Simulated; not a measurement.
# Quasiparticle gap of HfSeS (2H monolayer (Janus))

How far does one-shot GW move the PBE gap of HfSeS (2H monolayer (Janus))?

Main program and level: unnamed code; PBE, then G0W0 on it, plane waves, PAW.

This is a report of a sequence of runs, with most program output left out.

In doubt: masses and optical values from hybrid runs of this build are listed as unsure (in some of the runs), which bears on the screening that GW takes from such a start.

## Step 1: Starting point

The cell holds 3 atoms: 1 Hf, 1 S and 1 Se. Its edges and angles: a = 3.612 Å, b = 3.612 Å, c = 29.700 Å, α = 90.0°, β = 90.0°, γ = 120.0°. Vacuum lies along c.

The structure was relaxed with PBE. The runs that relaxed it are not among those shown. Spin-orbit coupling is left out unless a step names it. The default PAW set here is soft_2. Its files were made with PBE. The Coulomb interaction is cut off across the vacuum.

## Step 2: The PBE band structure

Levels along a band path and on the mesh show where this functional puts the band edges.

This step: DFT, PBE, plane waves, PAW.

input.yaml reads:

```yaml
crystal:
  lattice:
    - [3.6118095784, 0.0, 0.0]
    - [-1.8059047892, 3.1279188485, 0.0]
    - [0.0, 0.0, 29.7]
  atoms:
    - { symbol: Hf, position: [0.3333333333, 0.6666666667, 0.5039189621] }
    - { symbol: S, position: [0.6666666667, 0.3333333333, 0.5545646135] }
    - { symbol: Se, position: [0.6666666667, 0.3333333333, 0.4454353865] }
  periodic: [true, true, false]
kpoints:
  mp_grid: { grid: [6, 6, 1] }
  band_path:
    path:
      - [0, 0, 0]
      - [0.5, 0, 0]
      - [0.3333333333333, 0.3333333333333, 0]
      - [0, 0, 0]
    npoints: 10
hamiltonian:
  xc: pbe
scf:
  occupations: { method: fermi_dirac, width: 0.02 }
  n_extra_bands: 5
output:
  eigenvalues: true
  write_density: true
  write_potential: true
  elf: true
  volumetric_format: npy
```

Launch:

```sh
dft run input.yaml --threads 8 --pin off --max-ram 13824MiB --backend cpu --events-out ev --progress --plain --runs-dir out
```

It took 2.9 s on 8 threads of Arm Neoverse V1, shared host; peak memory 0.82 GiB.

This step gave:

```yaml
filled_bands: 24
gap: 0.9805 eV
valence_top_at: k = (0.100, 0.100, 0.000)
conduction_bottom_at: k = (0.400, 0.000, 0.000)
least_direct_gap: 1.292 eV
cell_height: 29.70 Å
thickness_between_outer_atoms: 3.241 Å
ionisation_potential_top_face: 6.545 eV
electron_affinity_top_face: 5.564 eV
```

Over mesh and path the gap is 0.981 eV, from k = (0.100, 0.100, 0.000) to k = (0.400, 0.000, 0.000). The least direct gap found is 1.292 eV, at k = (0.400, 0.000, 0.000). On the 6×6×1 mesh alone the same run gives 1.015 eV, so that mesh misses an edge of PBE: 1.015 − 0.981 = +0.034 eV. The program's warnings for this run: xc potential rough in thin density.

The electronic bands at the labelled points (eV, zero at the top of the highest nominally filled band):

| point | band 21 | band 22 | band 23 | band 24 | band 25 | band 26 | band 27 | band 28 |
| --- | --- | --- | --- | --- | --- | --- | --- | --- |
| Γ | -1.60 | -0.39 | -0.01 | -0.01 | 2.59 | 4.10 | 4.10 | 4.24 |
| halfway | -1.76 | -1.55 | -0.42 | -0.21 | 1.46 | 4.05 | 4.07 | 4.57 |
| M | -2.56 | -1.84 | -0.35 | -0.32 | 1.00 | 4.52 | 4.70 | 5.01 |
| halfway | -2.51 | -1.90 | -1.30 | -0.37 | 1.42 | 3.99 | 5.03 | 5.51 |
| K | -2.59 | -2.39 | -1.61 | -0.47 | 1.85 | 3.31 | 5.37 | 5.50 |
| halfway | -2.07 | -1.65 | -0.84 | -0.06 | 1.38 | 3.82 | 4.30 | 4.63 |
| Γ | -1.60 | -0.39 | -0.01 | -0.01 | 2.59 | 4.10 | 4.10 | 4.24 |

Valence density in the ca plane at fractional y = 0.333, with atoms of S and Se within 0.2 Å of it. It is the smooth field of the valence electrons, not physical close to the nuclei.

Values in e/Å³, 5 rows by 16 columns, each cell a mean:
```
 0  0  0  0  0  2  1  0  1  1  0  0  0  0  0  0
 0  0  0  0  0 15  4  0  1  1  0  0  0  0  0  0
 0  0  0  0  0  2  1  0  1  1  0  0  0  0  0  0
 0  0  0  0  0  0  0  0  0  0  0  0  0  0  0  0
 0  0  0  0  0  0  0  0  0  0  0  0  0  0  0  0
```
Columns run along c (16.0 Å, from fractional 0.26 to 0.80 of the cell), rows up along a (3.6 Å). Atoms in or near the plane, at fractional coordinates: S at (0.55, 0.67), Se at (0.45, 0.67).

ELF in the ca plane at fractional y = 0.333, with atoms of S and Se within 0.2 Å of it. It is the smooth field of the valence electrons, not physical close to the nuclei.

Values, 5 rows by 16 columns, each cell a mean:
```
0.00 0.00 0.01 0.22 0.71 0.75 0.69 0.26 0.76 0.82 0.59 0.10 0.00 0.00 0.00 0.00
0.00 0.00 0.03 0.38 0.84 0.48 0.58 0.34 0.52 0.63 0.77 0.20 0.01 0.00 0.00 0.00
0.00 0.00 0.01 0.24 0.73 0.74 0.69 0.27 0.75 0.81 0.61 0.11 0.00 0.00 0.00 0.00
0.00 0.00 0.00 0.02 0.19 0.40 0.34 0.14 0.33 0.36 0.12 0.01 0.00 0.00 0.00 0.00
0.00 0.00 0.00 0.02 0.15 0.35 0.30 0.13 0.28 0.30 0.09 0.01 0.00 0.00 0.00 0.00
```
Columns run along c (16.0 Å, from fractional 0.26 to 0.80 of the cell), rows up along a (3.6 Å). Atoms in or near the plane, at fractional coordinates: S at (0.55, 0.67), Se at (0.45, 0.67).

## Step 3: One-shot GW

G0W0 replaces the xc potential by a self-energy built once from the orbitals of the start. Levels are corrected in the window of bands that the input names, at points of the mesh.

This step: G0W0 on PBE, plane waves, PAW.

input.yaml, the sections that differ from step 2:

```yaml
kpoints:
  mp_grid: { grid: [6, 6, 1] }
scf:
  occupations: { method: fixed }
  convergence: { dr2_threshold: 1.0e-10 }
gw:
  n_empty_bands: 446
  ecut_chi: 70.0
  qp_bands: [v2, c2]
  qp_kpoints: band_edges
  screening: { model: contour_deformation }
# crystal, hamiltonian: as in step 2
# output: removed
```

Wall time 2.7 min (8 threads); peak memory 7.3 GiB.

Numbers from this step:

```
bands summed                                    : 470
plane waves in the screening matrix             : 479
q-points in the mesh                            : 36
G0W0 gap over the corrected points              : 1.895 eV
k of the valence top                            : 0, 0, 0
k of the conduction bottom                      : 0, -0.5, 0
starting gap on the mesh                        : 1.015 eV
Z at the valence top                            : 0.7046
Z at the conduction bottom                      : 0.7168
least direct G0W0 gap over the corrected points : 2.318 eV
```

Over all 7 irreducible mesh points the G0W0 gap is 1.895 eV, from k = Γ to k = (0.000, -0.500, 0.000). The PBE gap of this run on the mesh is 1.015 eV. The two states that bound the G0W0 gap lie that far apart at the start, so the correction of the gap is 1.895 − 1.015 = +0.880 eV.

Labels follow the order of the start: v1 is the top filled band, c1 the lowest empty one; levels that stay degenerate share a row, the window can cut a multiplet, doubted levels are not marked in this list, bands outside the window were not corrected, and the list may be a part of the corrected levels. Levels before and after the correction, in eV, zero at the valence-band top of each column:

|  | conduction bottom | valence top |
| --- | --- | --- |
| Kohn-Sham | 1.02 | 0.00 |
| G0W0 | 1.90 | 0.00 |

|  | level | occupation | energy (eV) |
| --- | --- | --- | --- |
| Kohn-Sham | Γ v2-v1 | 2 | 0.000 |
| Kohn-Sham | Γ c1 | 0 | 2.603 |
| Kohn-Sham | Γ c2 | 0 | 4.116 |
| Kohn-Sham | (0 -0.5 0) v2 | 2 | -0.334 |
| Kohn-Sham | (0 -0.5 0) v1 | 2 | -0.309 |
| Kohn-Sham | (0 -0.5 0) c1 | 0 | 1.015 |
| Kohn-Sham | (0 -0.5 0) c2 | 0 | 4.536 |
| G0W0 | Γ v2-v1 | 2 | 0.000 |
| G0W0 | Γ c1 | 0 | 3.625 |
| G0W0 | Γ c2 | 0 | 5.252 |
| G0W0 | (0 -0.5 0) v2 | 2 | -0.422 |
| G0W0 | (0 -0.5 0) v1 | 2 | -0.436 |
| G0W0 | (0 -0.5 0) c1 | 0 | 1.895 |
| G0W0 | (0 -0.5 0) c2 | 0 | 5.713 |

The parts of the quasiparticle energy for the two states that bound the G0W0 gap, in eV on the run's own scale (QP = start + Σx + Σc − Vxc, with Σc at the quasiparticle energy):

| edge | k | band | start | Σx | Σc | Vxc | Z | QP |
| --- | --- | --- | --- | --- | --- | --- | --- | --- |
| valence top | Γ | 23 | −6.583 | −17.853 | 1.416 | −16.001 | 0.705 | −7.018 |
| conduction bottom | (0.000, -0.500, 0.000) | 25 | −5.568 | −9.334 | −3.602 | −13.381 | 0.717 | −5.123 |

## Step 4: Spin-orbit coupling

This run has two-component orbitals with spin-orbit coupling.

This step: DFT, PBE with spin-orbit coupling, plane waves, PAW.

input.yaml, the sections that differ from step 3:

```yaml
kpoints:
  mp_grid: { grid: [9, 9, 1] }
  band_path:
    path:
      - [0, 0, 0]
      - [0.5, 0, 0]
      - [0.3333333333333, 0.3333333333333, 0]
      - [0, 0, 0]
    npoints: 10
scf:
  occupations: { method: fermi_dirac, width: 0.02 }
  n_extra_bands: 10
magnetization:
  noncollinear: true
  spin_orbit: true
output:
  eigenvalues: true
# crystal, hamiltonian: as in step 3
# gw: removed
```

The job ended after 23 s (8 threads; peak memory 2.8 GiB).

Numbers from this step:

```yaml
filled_bands: 48
gap: 0.9090 eV
valence_top_at: Γ
conduction_bottom_at: k = (0.400, 0.000, 0.000)
least_direct_gap: 1.203 eV
cell_height: 29.70 Å
thickness_between_outer_atoms: 3.241 Å
ionisation_potential_top_face: 6.469 eV
electron_affinity_top_face: 5.560 eV
```

Over mesh and path the gap is 0.909 eV, from k = Γ to k = (0.400, 0.000, 0.000). The least direct gap found is 1.203 eV, at k = (0.400, 0.000, 0.000). On the 9×9×1 mesh alone the same run gives 0.915 eV, so that mesh misses an edge of PBE+SOC: 0.915 − 0.909 = +0.006 eV. PBE+SOC against PBE: 0.909 − 0.981 = −0.072 eV. The runs also differ in mesh (6×6×1 and 9×9×1), and the valence top lies at another k point, so how much of this comes from spin-orbit coupling alone is not known.

## Step 5: The runs together

Each gap is the least one over the points named; times are wall times on shared hosts, not benchmarks. A G0W0 time includes the run's own self-consistent start. Rows marked * are further runs, not shown as steps, whose inputs differ from the G0W0 step on the same start in the columns given; solver thresholds can differ too.

| level | mesh | files, cutoff | bands summed, screening | points | gap (eV) | valence top | conduction bottom | least direct gap (eV) | time |
| --- | --- | --- | --- | --- | --- | --- | --- | --- | --- |
| PBE | 6×6×1 | soft_2 PAW, 420 eV | - | mesh and path | 0.981 | (0.100, 0.100, 0.000) | (0.400, 0.000, 0.000) | 1.292 | 2.9 s |
| PBE+SOC | 9×9×1 | soft_2 PAW, 420 eV | - | mesh and path | 0.909 | Γ | (0.400, 0.000, 0.000) | 1.203 | 23 s |
| G0W0@PBE* | 6×6×1 | soft_2 PAW, 420 eV | 97, 21 eV | all 7 irreducible mesh points | 1.782 | Γ | (0.000, -0.500, 0.000) | 2.251 | 13 s |
| G0W0@PBE* | 6×6×1 | soft_2 PAW, 420 eV | 231, 42 eV | all 7 irreducible mesh points | 1.802 | Γ | (0.000, -0.500, 0.000) | 2.242 | 39 s |
| G0W0@PBE | 6×6×1 | soft_2 PAW, 420 eV | 470, 70 eV | all 7 irreducible mesh points | 1.895 | Γ | (0.000, -0.500, 0.000) | 2.318 | 2.7 min |
| G0W0@PBE* | 6×6×1 | soft_2 PAW, 420 eV | 843, 105 eV | all 7 irreducible mesh points | 1.971 | Γ | (0.000, -0.500, 0.000) | 2.384 | 13 min |
| G0W0@PBE* | 9×9×1 | soft_2 PAW, 420 eV | 231, 42 eV | all 12 irreducible mesh points | 1.854 | Γ | (0.000, 0.444, 0.000) | 2.297 | 2.3 min |
| G0W0@PBE* | 3×3×1 | soft_2 PAW, 420 eV | 231, 42 eV | all 3 irreducible mesh points | 1.698 | Γ | (0.000, 0.333, 0.000) | 2.091 | 11 s |

## Step 6: Outcome

* PBE gap over mesh and path: 0.981 eV, from k = (0.100, 0.100, 0.000) to k = (0.400, 0.000, 0.000)
* G0W0@PBE gap over all 7 irreducible mesh points: 1.895 eV, from k = Γ to k = (0.000, -0.500, 0.000)
* PBE+SOC gap over mesh and path: 0.909 eV
* GW settings: 6×6×1 mesh, 446 empty bands, screening to 70 eV
* known limits: finite bands, screening cutoff and k mesh; no spin-orbit coupling in G0W0; screening cutoff under 40 eV in some runs; crude mesh

Over all 7 irreducible mesh points the G0W0 gap is 1.895 eV, from k = Γ to k = (0.000, -0.500, 0.000). The PBE gap of this run on the mesh is 1.015 eV. The two states that bound the G0W0 gap lie that far apart at the start, so the correction of the gap is 1.895 − 1.015 = +0.880 eV. The valence state moves by −7.018 − (−6.583) = −0.435 eV and the conduction state by −5.123 − (−5.568) = +0.445 eV, on the run's own scale; with 97 bands the edge states move by +0.074 and +0.841 eV, so the split between the edges depends on the bands and cutoff. Over mesh and path, PBE puts the valence top at k = (0.100, 0.100, 0.000) and conduction bottom at k = (0.400, 0.000, 0.000), where no G0W0 correction was computed. The G0W0 gap over the whole zone is therefore not known from this run; at its settings it can only be equal to or under the 1.895 eV found, and no correction is carried over from another point. For the start itself the gap is 0.981 eV over mesh and path and 1.015 eV on the mesh of the G0W0 run. From 97 bands and 21 eV to 843 bands and 105 eV the gap moves by 1.971 − 1.782 = +0.189 eV (rung by rung 1.782, 1.802, 1.895, 1.971 eV); bands and screening cutoff rise together, so their parts are not told apart. A line in one over the bands through the two highest rungs gives 1.971 + (1.971 − 1.895) × 470 / (843 − 470) = 2.067 eV, and through the pair below 1.895 + (1.895 − 1.802) × 231 / (470 − 231) = 1.985 eV. The two differ by 0.082 eV, not under the 0.030 eV asked, so the law does not hold well over these rungs and the limit is not known. With the 9×9×1 mesh in place of the 6×6×1 mesh and all else as in the G0W0@PBE row with 231 bands, the gap differs by 1.854 − 1.802 = +0.052 eV, and that of the start by 0.986 − 1.015 = −0.029 eV; an edge lies at another k point, so this need not be the shift of one pair of states. With the 3×3×1 mesh in place of the 6×6×1 mesh and all else as in the G0W0@PBE row with 231 bands, the gap differs by 1.698 − 1.802 = −0.104 eV, and that of the start by 1.096 − 1.015 = +0.081 eV; an edge lies at another k point, so this need not be the shift of one pair of states. G0W0 on other starts in this series, not shown as steps and not all at these settings: 2.291 eV on HSE06 (6×6×1, soft_2 PAW, 231 bands, 42 eV). PBE+SOC against PBE: 0.909 − 0.981 = −0.072 eV. The runs also differ in mesh (6×6×1 and 9×9×1), and the valence top lies at another k point, so how much of this comes from spin-orbit coupling alone is not known. What spin-orbit coupling does to the G0W0 levels was not computed, so no sum with the G0W0 gap is formed. The G0W0 runs are scalar-relativistic. G0W0 is shown with one set of atomic data (soft_2 PAW), so the error from the files is not known here. A screening cutoff under 40 eV is crude: G0W0@PBE with 97 bands at 21 eV. The 3×3×1 mesh is crude for this cell: the images of its supercell lie only 11 Å apart.

[Paths, hosts, dates, memory and timing lines, banners, echoed tables and standing remarks are left out of the program output.]

[Logs are printed without paths, hosts, clocks, repeated set-up lines and the standing remarks that a program may print on its own settings, such as how far it seeks lower states.]

[Runs of the session that timed out or met a known fault of the program may be left out.]

[Cells called generated may have been cut or substituted from an entry of the Crystallography Open Database or the Materials Project.]

[Hosts, paths, dates, database ids (printed as entryN), source tags and the programs' standing remarks are cut or masked in the printed files.]
